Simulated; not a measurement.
# Calculated records

### Quasiparticle gap of GaAs (honeycomb monolayer)

The cell holds 2 atoms: 1 Ga and 1 As. Cell: a = 4.043 Å, b = 4.043 Å, c = 24.400 Å, α = 90.0°, β = 90.0°, γ = 120.0°. Vacuum lies along c.

```
Ga As
1.0
     4.04346    0.00000    0.00000
    -2.02173    3.50174    0.00000
     0.00000    0.00000   24.40000
Ga As
1 1
Direct
  0.33333 0.66667 0.48807
  0.66667 0.33333 0.51193
```

```
method               : G0W0 on HSE06, plane waves, PAW; PAW set soft_1 (and 1 further level or step)
program              : unnamed code
settings of one run  : cutoff 420 eV, 6×6×1 k-mesh, PAW set soft 1, empty bands 311, screening cutoff 54 eV, screening contour deformation, QP bands (v2, c2)
cost                 : 2 runs, 5.7 min in all on 4 threads of Arm Neoverse V1, shared host (the runs of this entry)
notes                : In doubt: masses and optical values from hybrid runs of this build are listed as unsure (in some of the runs), which bears on the screening that GW takes from such a start. Values taken over the cell’s volume include its vacuum. The structure was relaxed with PBE. Limits: coarse mesh for a sheet; no spin-orbit coupling. Bands and cutoff are finite, so the gap is not at the basis limit. The miss can reach some tenths of an eV and take either sign; the mesh is an error of its own. The mesh in the plane is coarse for a sheet; gap and any exciton binding can still move on denser ones.
HSE06 gap            : 1.98 eV, indirect
G0W0 gap on the mesh : 2.90 eV, from k = (0.333, 0.333, 0.000) to k = Γ
GW settings          : 6×6×1 mesh, 311 empty bands, screening to 54 eV, PAW set soft_1 files
known limits         : not at the basis limit; coarse mesh for a sheet; no spin-orbit coupling
```

G0W0 changes the gap by +0.97 eV, from 1.93 eV to 2.90 eV on the mesh: the valence edge shifts by −0.30 eV and the conduction edge by +0.67 eV on the run's own scale; in a sheet such absolute shifts are far from their band limit. Z is 0.73 and 0.76 at the edges, as usual for well-defined quasiparticles.

[Paths, hosts, dates, memory and timing lines, banners, echoed tables and standing remarks are left out of the program output.]

[Logs are printed without paths, hosts, clocks, repeated set-up lines and the standing remarks that a program may print on its own settings, such as how far it seeks lower states.]

[Runs of the session that timed out or met a known fault of the program may be left out.]

[Cells called generated may have been cut or substituted from an entry of the Crystallography Open Database or the Materials Project.]

[Hosts, paths, dates, database ids (printed as entryN), source tags and the programs' standing remarks are cut or masked in the printed files.]
